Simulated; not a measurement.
# BaTiO3 (Barioperovskite): the gap up the ladder of methods

Aim: the gap of BaTiO3 (Barioperovskite) at several levels of theory on one structure, with the time that each takes.

Main program and level: unnamed code; density functionals, hybrids and G0W0, plane waves, PAW.

### 1. The starting structure

The structure is orthorhombic, space group Amm2 (No. 38). The conventional cell has a = 3.986 Å, b = 5.674 Å, c = 5.690 Å, α = 90.00°, β = 90.00°, γ = 90.00°. Nearest to Ba lie 12 O at 2.77 to 2.92 Å. Nearest to Ti lie 6 O at 1.93 to 2.09 Å. Nearest to O lie 2 Ti at 2.00 Å and 4 Ba at 2.77 to 2.92 Å. Nearest to O lie 2 Ti at 1.93 to 2.09 Å and 4 Ba at 2.81 to 2.84 Å. Farther neighbours and most contacts between anions are not listed.

The cell and positions come from the Crystallography Open Database and are kept as given unless a step says otherwise. Spin-orbit coupling is left out unless a step names it. The default PAW set here is soft_1. Its files were made with PBE; for other functionals the partial waves and projectors stay those of PBE.

### 2. LDA on the 6×6×6 mesh

Levels along a band path and on the mesh show where this functional puts the band edges.

This step: DFT, LDA, plane waves, PAW.

input.yaml reads:

```yaml
crystal:
  lattice:
    - [3.9855, 0.0, 0.0]
    - [0.0, 2.8369, 2.84515]
    - [0.0, -2.8369, 2.84515]
  atoms:
    - { symbol: Ba, position: [0.0, 0.0, 0.0] }
    - { symbol: Ti, position: [0.5, 0.5124, 0.5124] }
    - { symbol: O, position: [0.0, 0.4874, 0.4874] }
    - { symbol: O, position: [0.5, 0.50524, 0.99184] }
    - { symbol: O, position: [0.5, 0.99184, 0.50524] }
kpoints:
  mp_grid: { grid: [6, 6, 6] }
  band_path:
    path:
      - [[0.0, 0.0, 0.0], [0.0, 0.5, 0.5], [0.0, 0.50144773, 0.49855227]]
      - [[0.0, 0.49855227, -0.49855227], [0.0, 0.0, 0.0], [0.5, 0.0, 0.0], [0.5, 0.49855227, -0.49855227]]
      - [[0.5, 0.50144773, 0.49855227], [0.5, 0.5, 0.5], [0.0, 0.5, 0.5]]
      - [[0.0, 0.0, 0.0], [0.0, 0.5, 0.0], [0.5, 0.5, 0.0], [0.5, 0.0, 0.0], [0.5, 0.5, 0.5]]
    npoints: 10
hamiltonian:
  xc: lda
  pseudopotentials: { kind: paw, paw: { folder: "./paw" } }
scf:
  occupations: { method: fermi_dirac, width: 0.02 }
  n_extra_bands: 5
output:
  eigenvalues: true
  write_density: true
  write_potential: true
  elf: true
  volumetric_format: npy
```

Run with:

```bash
$ dft run input.yaml --threads 3 --pin off --max-ram 92160MiB --backend cuda --events-out ev --progress --plain --runs-dir out --devices 1 --max-vram 13GiB
```

Numbers of over 12 decimals in the logs are rounded to 6 here.

Log:

```text
Warning: <dir> the record states the generating functional pbe (its physics header spells it `PBE`), which answers neither for hamiltonian.xc's functional nor for the lda family's — results may be inconsistent (PPs are generated against a specific XC)
Warning: <dir> the record states the generating functional pbe (its physics header spells it `PBE`), which answers neither for hamiltonian.xc's functional nor for the lda family's — results may be inconsistent (PPs are generated against a specific XC)
Warning: <dir> the record states the generating functional pbe (its physics header spells it `PBE`), which answers neither for hamiltonian.xc's functional nor for the lda family's — results may be inconsistent (PPs are generated against a specific XC)
scf.n_extra_bands = 5 over 20 filled bands (N_el = 40.0): the run solves 25 bands
GPUs: using 1 of 1 available (devices: 1).
Engine: dft, x86_64-unknown-linux-gnu
Pseudopotentials: kind: paw
Pseudopotential: Ba, paw, valence charge 10, recommended cutoff 420 eV (normal), <dir>
Pseudopotential: Ti, paw, valence charge 12, recommended cutoff 420 eV (normal), <dir>
Pseudopotential: O, paw, valence charge 6, recommended cutoff 420 eV (normal), <dir>
Functional definition: SPW92
  exchange = slater_x
  correlation = pw_c
device memory: the entry about to start is reckoned to put 1.8 GiB on a device that reports 73.4 GiB free (of which the cap on the GPU budget leaves the run 13.0 GiB)
GPU FFT provider: cuFFT
GPU libraries: cuBLAS 13.8.2, cuFFT 12.4.0, cuSOLVER 12.3.4
Crystal: 5 atoms, lattice volume = 64.337 Å³
Basis set: ecut = 420 eV, 1249 PW (Γ)
Bands: 25, of which v1, the nominal top of the filled ones, is band 20 counted from 1 (19 counted from 0)
Symmetry: 4 space group operations
Space group: Amm2 (ITA 38), of the structure as read, at distance tolerance 4.0e-5 Å
k-points: 52 of 216 (time reversal used)
Non-local potential: Ba, projectors of the file, l = 0: 3, l = 1: 2, l = 2: 2, l = 3: 2
Non-local potential: Ti, projectors of the file, l = 0: 3, l = 1: 2, l = 2: 3, l = 3: 1
Non-local potential: O, projectors of the file, l = 0: 2, l = 1: 2, l = 2: 1
PAW form: soft (Blöchl's): semilocal exchange-correlation on the pseudo side does not see the compensation charge
PAW frozen core: Ba, regenerated for the run's functional, and the local potential with it (the file was generated under x = pbe(κ = 0.804, μ = 0.219515), c = pbe(β = 0.066725))
PAW frozen core: Ti, regenerated for the run's functional, and the local potential with it (the file was generated under x = pbe(κ = 0.804, μ = 0.219515), c = pbe(β = 0.066725))
PAW frozen core: O, regenerated for the run's functional, and the local potential with it (the file was generated under x = pbe(κ = 0.804, μ = 0.219515), c = pbe(β = 0.066725))
PAW one-centre angular grid: Ba, 194 points (default); XC on 64 Gauss nodes
PAW one-centre angular grid: Ti, 590 points (default); XC on 64 Gauss nodes
PAW one-centre angular grid: O, 110 points (default); XC on 64 Gauss nodes
Initial density: superposition of atomic densities (chi_scale 0.1, normalization cell, long waves kept (reshape's long-wave potential 0.00 eV rms))
Initial wavefunctions: pseudopotential atomic-orbital guess
GPU buffer pool allocated for 19683 grid points (all kernels)
GPU transforms: local potential and band sums: pruned to the plane-wave sphere, on 27×27×27
Functional: x = slater, c = lda
SCF iter   1: F=—  HF=-9905.095976 eV  |F-HF|=—  |Δ(HF+E_count)|=         —  Δρ=5.70e-2  dr2=2.16e0  ethr=3.10e-3  ⟨swp⟩=8.8  Hψ=6813  notcnv=0
preconditioner: auto → Resta (q_TF=auto, 2.521 Å⁻¹)  ε∞=5.9  [insulator: Δε(μ)=2.146 eV  Ē_g=11.409 eV  σ=0.020 eV  W_gap=1.00  n_scr=18 (ndim 8)  ℏωp=25.4 eV  f_vac=0.000  D(μ)=0.00/eV (n_scr^D=0)  ε∞_Penn≈5.9]
SCF iter   2: F=—  HF=-9904.675393 eV  |F-HF|=—  |Δ(HF+E_count)|=   4.21e-1  Δρ=2.54e-2  dr2=6.39e-1  ethr=3.10e-3  ⟨swp⟩=2.2  Hψ=2389  notcnv=0  defer=52
SCF iter   3: F=—  HF=-9904.556821 eV  |F-HF|=—  |Δ(HF+E_count)|=   1.19e-1  Δρ=7.94e-3  dr2=6.93e-2  ethr=1.60e-3  ⟨swp⟩=2.2  Hψ=2110  notcnv=0  defer=52
SCF iter   4: F=—  HF=-9904.536542 eV  |F-HF|=—  |Δ(HF+E_count)|=   2.03e-2  Δρ=1.80e-3  dr2=1.75e-3  ethr=1.73e-4  ⟨swp⟩=2.1  Hψ=2511  notcnv=0  defer=52
SCF iter   5: F=—  HF=-9904.536518 eV  |F-HF|=—  |Δ(HF+E_count)|=   2.44e-5  Δρ=3.26e-4  dr2=6.79e-5  ethr=4.36e-6  ⟨swp⟩=2.6  Hψ=2463  notcnv=0  defer=52
SCF iter   6: F=—  HF=-9904.536710 eV  |F-HF|=—  |Δ(HF+E_count)|=   1.92e-4  Δρ=6.09e-5  dr2=2.32e-6  ethr=1.70e-7  ⟨swp⟩=2.1  Hψ=1869  notcnv=0  defer=52
SCF iter   7: F=-9904.536710 eV  HF=-9904.536710 eV  |F-HF|=3.60e-8  |Δ(HF+E_count)|=   2.57e-7  Δρ=1.16e-5  dr2=6.72e-8  ethr=2.50e-10  ⟨swp⟩=7.8  Hψ=5280  notcnv=0
SCF 1 converged in 7 iterations: F = -9904.536710 eV  dr2 = 6.72e-8
[...]
device memory: the entry about to start is reckoned to put 2.2 GiB on a device that reports 77.0 GiB free (of which the cap on the GPU budget leaves the run 13.0 GiB)
NSCF: frozen V_eff on 114 k-points, pencils in batches of 32, up to order 112
SCF converged after 7 iterations
Free energy (F): -9904.536710 eV
Harris-Foulkes:  -9904.536710 eV  (|F-HF|=3.60e-8)
Internal energy: -9904.536710 eV  (E = F + TS)
E sigma→0 (E₀):  -9904.536710 eV
Fermi energy:    10.770295 eV
--- Per-component energies (eV) ---
  E_band       = -153.116848
  E_kinetic    = 940.984610
  E_local      = -2186.953609  (includes V_loc(G=0)·N_el)
  E_nonlocal   = 320.224531
  E_hartree    = 834.116640
  E_xc         = -525.730665
  E_vxc        = -548.850929  (∫ρ·V_xc dr)
  E_paw        = -6472.822772  (= ΣΔE_a)
  E_vpaw       = -346.763383  (= ΣTr[D̂ρ^β])
  E_aug_tail   = 0.002247  (compensation charges beyond the density's cutoff)
  E_ewald      = -2815.256928
  E_core_change = 0.899235  (= ΣΔE_core)
  E_smearing   = -0.000000  (= −TS)
  E_closure    = -0.000000  (closes the sum)
  Σ components = -9904.536710   (vs F -9904.536710, Δ=0.00e0)
--- Band table (eV; the first three rows and the last of 52) ---
  k-point 0: bands = [... 16 lower, 8.7177, 9.5266, 9.6368, 9.6826, 11.6709, 11.7342, 11.8982, 13.9526, ... 1 higher]
  k-point 1: bands = [... 16 lower, 8.5599, 9.0641, 9.3879, 9.5117, 11.7922, 12.1990, 12.2725, 13.9871, ... 1 higher]
  k-point 2: bands = [... 16 lower, 8.2074, 8.3040, 9.1579, 9.2498, 11.8655, 13.0100, 13.0526, 13.9866, ... 1 higher]
  k-point 51: bands = [... 16 lower, 7.5047, 9.7928, 9.8316, 9.8414, 14.0257, 14.0672, 14.0786, 16.5051, ... 1 higher]
```

The job ended after 21 s (1 × NVIDIA H100 80GB HBM3 (shared by 6 runs) with 3 threads of AMD EPYC 7R13 (Zen 3), shared host; peak memory 0.92 GiB).

Numbers from this step:

| Property | Result |
| --- | --- |
| filled bands | 20 |
| gap | 1.830 eV |
| valence top at | A_0 |
| conduction bottom at | Γ |
| least direct gap | 1.988 eV |

Over mesh and path the gap is 1.830 eV, from k = (0.500, 0.499, -0.499) to k = Γ. The least direct gap found is 1.988 eV, at k = Γ. The program's warnings for this run: pseudo functional mismatch.

### 3. LDA+SOC on the 6×6×6 mesh

This run has two-component orbitals with spin-orbit coupling.

This step: DFT, LDA with spin-orbit coupling, plane waves, PAW.

input.yaml, the sections that differ from step 2:

```yaml
kpoints:
  mp_grid: { grid: [6, 6, 6] }
  band_path:
    path:
      - [0.0, 0.0, 0.0]
      - [0.0, 0.5, 0.5]
      - [0.5, 0.0, 0.0]
      - [0.5, 0.49855227, -0.49855227]
      - [0.5, 0.50144773, 0.49855227]
    npoints: 1
hamiltonian:
  xc: lda
  pseudopotentials: { kind: paw_fr, paw: { folder: "./paw" } }
scf:
  occupations: { method: fixed }
  n_extra_bands: 10
magnetization:
  noncollinear: true
  spin_orbit: true
# crystal, output: as in step 2
```

Log:

```text
[...]
GPUs: using 1 of 1 available (devices: 1).
[...]
non-collinear run that drives no moment, with spin-orbit: no starting moment large enough to seed its density (crystal.atoms[].spin), no starting occupations that ask for one, no magnetisation constraint and no magnetic field, so the semilocal B_xc is pinned to zero
[...]
GPU FFT provider: cuFFT
GPU libraries: cuBLAS 13.8.2, cuFFT 12.4.0, cuSOLVER 12.3.4
Crystal: 5 atoms, lattice volume = 64.337 Å³
Basis set: ecut = 420 eV, 1249 PW (Γ)
Bands: 50, of which v1, the nominal top of the filled ones, is band 40 counted from 1 (39 counted from 0)
Symmetry: 4 space group operations + 4 with time reversal
[...]
k-points: 52 of 216 (time reversal used)
Projection manifold: j_resolved (fully-relativistic pseudo-atomic orbitals)
[...]
GPU buffer pool allocated for 19683 grid points (all kernels)
[...]
Absolute magnetization: 0.0000 μB (∫|m|)
  site 0: m = (+0.0000, +0.0000, +0.0000) μB, |m| = 0.0000 μB  (R = 1.14 Å)
  site 1: m = (+0.0000, +0.0000, +0.0000) μB, |m| = 0.0000 μB  (R = 0.79 Å)
  site 2: m = (+0.0000, +0.0000, +0.0000) μB, |m| = 0.0000 μB  (R = 0.82 Å)
  site 3: m = (+0.0000, +0.0000, +0.0000) μB, |m| = 0.0000 μB  (R = 0.79 Å)
  site 4: m = (+0.0000, +0.0000, +0.0000) μB, |m| = 0.0000 μB  (R = 0.79 Å)
Free energy (F): -9909.195682 eV
[...]
Internal energy: -9909.195682 eV  (E = F + TS)
E sigma→0 (E₀):  -9909.195682 eV
Fermi energy:    9.842120 eV
[...]
--- Band table (eV; the first three rows and the last of 52) ---
  k-point 0: bands = [... 36 lower, 9.6424, 9.6424, 9.7140, 9.7140, 11.6673, 11.6673, 11.7331, 11.7331, ... 6 higher]
  k-point 1: bands = [... 36 lower, 9.3775, 9.3874, 9.5175, 9.5329, 11.7889, 11.7911, 12.1925, 12.1991, ... 6 higher]
  k-point 2: bands = [... 36 lower, 9.1498, 9.1509, 9.2533, 9.2563, 11.8632, 11.8639, 13.0027, 13.0074, ... 6 higher]
  k-point 51: bands = [... 36 lower, 9.8279, 9.8279, 9.8421, 9.8421, 14.0235, 14.0235, 14.0648, 14.0648, ... 6 higher]
[key lines of the parts left out:]
SCF converged after 9 iterations
Magnetization: |M| = 0.0000 μB,  M = (+0.0000, +0.0000, +0.0000) μB
```

Wall time 19 s (1 × NVIDIA H100 80GB HBM3 (shared by 6 runs) with 3 threads); peak memory 1.1 GiB.

This step gave:

| Quantity | Value |
| --- | --- |
| gap | 1.825 eV |
| valence top at | A_0 |
| conduction bottom at | Γ |
| least direct gap | 1.953 eV |

Over mesh and listed points the gap is 1.825 eV, from k = (0.500, 0.499, -0.499) to k = Γ. The least direct gap found is 1.953 eV, at k = Γ. LDA+SOC against LDA: 1.825 − 1.830 = −0.005 eV, with the same mesh, set of files (read in its fully relativistic form for the spin-orbit run) and cutoff, and both edges at the same k points. The spin-orbit run sees mesh and listed points alone, so its gap is an upper bound: the coupling can move an edge off these points, the more so as this crystal has no centre of inversion, and the change over the zone, its sign included where it is small, is not known. The program's warnings for this run: pseudo functional mismatch.

### 4. r2SCAN on the 6×6×6 mesh

r2SCAN is a meta-GGA: it depends on the kinetic-energy density as well as on the density and its gradient.

This step: DFT, r2SCAN, plane waves, PAW.

input.yaml, the sections that differ from step 3:

```yaml
hamiltonian:
  xc: r2scan
  pseudopotentials: { kind: paw, paw: { folder: "./paw" } }
scf:
  occupations: { method: fixed }
  n_extra_bands: 5
output:
  eigenvalues: true
# crystal, kpoints: as in step 3
# magnetization: removed
```

Log:

```text
[...]
GPUs: using 1 of 1 available (devices: 1).
[...]
GPU FFT provider: cuFFT
GPU libraries: cuBLAS 13.8.2, cuFFT 12.4.0, cuSOLVER 12.3.4
Crystal: 5 atoms, lattice volume = 64.337 Å³
Basis set: ecut = 500 eV, 1639 PW (Γ), exchange–correlation on 120×120×120 points (64 copies of the dense FFT grid, shifted against one another)
[...]
--- Band table (eV; the first three rows and the last of 52) ---
  k-point 0: bands = [... 16 lower, 8.7742, 9.6057, 9.6942, 9.7370, 12.1790, 12.2361, 12.3854, 14.2803, ... 1 higher]
  k-point 1: bands = [... 16 lower, 8.6337, 9.1349, 9.4641, 9.5711, 12.2896, 12.6705, 12.7396, 14.3107, ... 1 higher]
  k-point 2: bands = [... 16 lower, 8.3088, 8.4049, 9.2230, 9.3014, 12.3574, 13.4491, 13.4906, 14.3101, ... 1 higher]
  k-point 51: bands = [... 16 lower, 7.5647, 9.8609, 9.9006, 9.9112, 14.4561, 14.4972, 14.5103, 17.2661, ... 1 higher]
[key lines of the parts left out:]
SCF converged after 9 iterations
Free energy (F): -10183.932418 eV
Fermi energy:    9.911191 eV
```

Wall time 16 s (1 × NVIDIA H100 80GB HBM3 (shared by 6 runs) with 3 threads); peak memory 0.97 GiB.

This step gave:

| Quantity | Value |
| --- | --- |
| gap | 2.268 eV |
| valence top at | A_0 |
| conduction bottom at | Γ |
| least direct gap | 2.442 eV |

Over mesh and listed points the gap is 2.268 eV, from k = (0.500, 0.499, -0.499) to k = Γ. The least direct gap found is 2.442 eV, at k = Γ. r2SCAN against LDA: 2.268 − 1.830 = +0.438 eV. The runs also differ in plane-wave cutoff (420 eV and 500 eV), so how much of this comes from the functional alone is not known.

### 5. HSE06 on the 4×4×4 mesh

HSE06 mixes in a quarter of exact exchange at short range.

This step: DFT, HSE06, plane waves, PAW.

input.yaml: that of step 4 with these lines changed.

```diff
@@ -12,3 +12,3 @@
 kpoints:
-  mp_grid: { grid: [6, 6, 6] }
+  mp_grid: { grid: [4, 4, 4] }
   band_path:
@@ -22,3 +22,3 @@
 hamiltonian:
-  xc: r2scan
+  xc: hse06
   pseudopotentials: { kind: paw, paw: { folder: "./paw" } }
```

Log:

```text
[...]
GPUs: using 1 of 1 available (devices: 1).
[...]
davidson cushion auto → on  (no smearing: the cushion is to keep the highest requested band from converging to the state above it; pin scf.eigensolver.cushion to override)
[...]
GPU FFT provider: cuFFT
GPU libraries: cuBLAS 13.8.2, cuFFT 12.4.0, cuSOLVER 12.3.4
Crystal: 5 atoms, lattice volume = 64.337 Å³
Basis set: ecut = 420 eV, 1249 PW (Γ)
[...]
Fermi energy:    9.203120 eV
[...]
--- Band table (eV; the first three rows and the last of 21) ---
  k-point 0: bands = [... 16 lower, 8.0128, 8.9197, 9.0013, 9.0463, 12.5161, 12.5759, 12.7237, 14.6429, ... 1 higher]
  k-point 1: bands = [... 16 lower, 7.7071, 7.9252, 8.6264, 8.7160, 12.6776, 13.5000, 13.5570, 14.6806, ... 1 higher]
  k-point 2: bands = [... 16 lower, 7.2820, 7.4773, 8.3769, 8.4437, 12.7518, 14.3583, 14.3881, 14.6774, ... 1 higher]
  k-point 20: bands = [... 16 lower, 6.7426, 9.1507, 9.1901, 9.2031, 15.0931, 15.1458, 15.1610, 17.5077, ... 1 higher]
[key lines of the parts left out:]
Free energy (F): -10163.600678 eV
```

It took 33 s on 1 × NVIDIA H100 80GB HBM3 (shared by 6 runs) with 3 threads; peak memory 1.2 GiB; 15 s of CPU time.

Numbers from this step:

| Quantity | Value |
| --- | --- |
| gap | 3.313 eV |
| valence top at | A_0 |
| conduction bottom at | Γ |
| least direct gap | 3.470 eV |
| exact-exchange fraction | 0.25 |

Over mesh and listed points the gap is 3.313 eV, from k = (0.500, 0.499, -0.499) to k = Γ. The least direct gap found is 3.470 eV, at k = Γ. HSE06 against LDA: 3.313 − 1.830 = +1.483 eV. The runs also differ in mesh (6×6×6 and 4×4×4), so how much of this comes from the functional alone is not known.

### 6. PBE0 on the 4×4×4 mesh

PBE0 mixes in a quarter of exact exchange at all distances.

This step: DFT, PBE0, plane waves, PAW.

input.yaml: that of step 5 with these lines changed.

```diff
@@ -22,3 +22,3 @@
 hamiltonian:
-  xc: hse06
+  xc: pbe0
   pseudopotentials: { kind: paw, paw: { folder: "./paw" } }
```

Log:

```text
[...]
GPUs: using 1 of 1 available (devices: 1).
[...]
GPU FFT provider: cuFFT
GPU libraries: cuBLAS 13.8.2, cuFFT 12.4.0, cuSOLVER 12.3.4
Crystal: 5 atoms, lattice volume = 64.337 Å³
Basis set: ecut = 420 eV, 1249 PW (Γ)
Bands: 25, of which v1, the nominal top of the filled ones, is band 20 counted from 1 (19 counted from 0)
Symmetry: 4 space group operations
[...]
k-points: 21 of 64 (time reversal used)
[...]
Fermi energy:    8.811812 eV
[...]
--- Band table (eV; the first three rows and the last of 21) ---
  k-point 0: bands = [... 16 lower, 7.6305, 8.5406, 8.6227, 8.6682, 12.8713, 12.9321, 13.0814, 15.0075, ... 1 higher]
  k-point 1: bands = [... 16 lower, 7.3125, 7.5284, 8.2437, 8.3341, 13.0348, 13.8721, 13.9301, 15.0461, ... 1 higher]
  k-point 2: bands = [... 16 lower, 6.8780, 7.0719, 7.9929, 8.0606, 13.1097, 14.7440, 14.7741, 15.0430, ... 1 higher]
  k-point 20: bands = [... 16 lower, 6.3424, 8.7589, 8.7990, 8.8118, 15.4834, 15.5368, 15.5521, 17.8778, ... 1 higher]
[key lines of the parts left out:]
Free energy (F): -10163.085787 eV
```

Run time: 27 s. Hardware: 1 × NVIDIA H100 80GB HBM3 (shared by 6 runs) with 3 threads; peak memory 1.2 GiB; 16 s of CPU time.

Numbers from this step:

- gap: 4.060 eV
- valence top at: A_0
- conduction bottom at: Γ
- least direct gap: 4.203 eV
- exact-exchange fraction: 0.25

Over mesh and listed points the gap is 4.060 eV, from k = (0.500, 0.499, -0.499) to k = Γ. The least direct gap found is 4.203 eV, at k = Γ. PBE0 against HSE06: 4.060 − 3.313 = +0.747 eV, with the same mesh, files and cutoff, and both edges at the same k points.

(Part 1 of 2 ends here.)

[Paths, hosts, dates, memory and timing lines, banners, echoed tables and standing remarks are left out of the program output.]

[Logs are printed without paths, hosts, clocks, repeated set-up lines and the standing remarks that a program may print on its own settings, such as how far it seeks lower states.]

[Runs of the session that timed out or met a known fault of the program may be left out.]

[Cells called generated may have been cut or substituted from an entry of the Crystallography Open Database or the Materials Project.]

[Hosts, paths, dates, database ids (printed as entryN), source tags and the programs' standing remarks are cut or masked in the printed files.]

[Where an RPA ε∞ is given, it is that of the G0W0 mesh and is not shown converged in it. Names of k-points follow the symmetry that the program found, which can be lower than the space group named. Band edges on a path are those of the sampled points; other points can move an edge, and change direct to indirect where valleys lie close.]

[Hybrid gaps are those of their k-mesh and are not shown converged in it.]
